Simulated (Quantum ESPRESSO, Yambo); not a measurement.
An input for Yambo 5.3.0 (ZrSe2 (1T monolayer)):

```
HF_and_locXC
gw0
dyson
ppa
em1d
rim_cut
rim_w
RandQpts= 3000000
RandGvec= 100 RL
CUTGeo= "slab z"
RandGvecW= 9 RL
EXXRLvcs= 104 Ry
VXCRLvcs= 416 Ry
Chimod= "HARTREE"
% BndsRnXp
 1 | 87 |
%
NGsBlkXp= 5.5 Ry
% LongDrXp
 1 | 1 | 0 |
%
% GbndRnge
 1 | 87 |
%
DysSolver= "n"
ExtendOut
PPAPntXp= 27.21138 eV
% QPkrange
 1 | 7 | 28 | 33 |
%
GfnQPdb= "E < ./gw3_fix/ndb.QP"
```

```sh
OMP_NUM_THREADS=2 mpirun -n 4 yambo -F gw4.in -J gw4,gw1_W -C gw4 > gw4.log
```

The stored states that it reads are on a 6×6×1 mesh. The cell holds 3 atoms: 1 Zr and 2 Se. Its edges and angles: a = 3.808 Å, b = 3.808 Å, c = 16.000 Å, α = 90.0°, β = 90.0°, γ = 120.0°. It derives from  ([{'formula': 'ZrSe2', 'spacegroup': 164, 'source': 'prototype of the bulk crystal'}]). Vacuum lies along c.

Q: How long will it take on 4 MPI ranks of Arm Neoverse V1, shared host, and how much memory?

It took 12 min; on shared hardware allow 5.9 min to 24 min. Peak host memory was 5.9 GiB.

The screening grows as filled bands × empty bands × pairs of k points, times the square of the screening basis for the matrix.

[Paths, hosts, dates, memory and timing lines, banners, echoed tables and standing remarks are left out of the program output.]

[Logs are printed without paths, hosts, clocks, repeated set-up lines and the standing remarks that a program may print on its own settings, such as how far it seeks lower states.]

[Runs of the session that timed out or met a known fault of the program may be left out.]

[Hosts, paths, dates, database ids (printed as entryN), source tags and the programs' standing remarks are cut or masked in the printed files.]

[This study's Quantum ESPRESSO runs used version 7.5.]
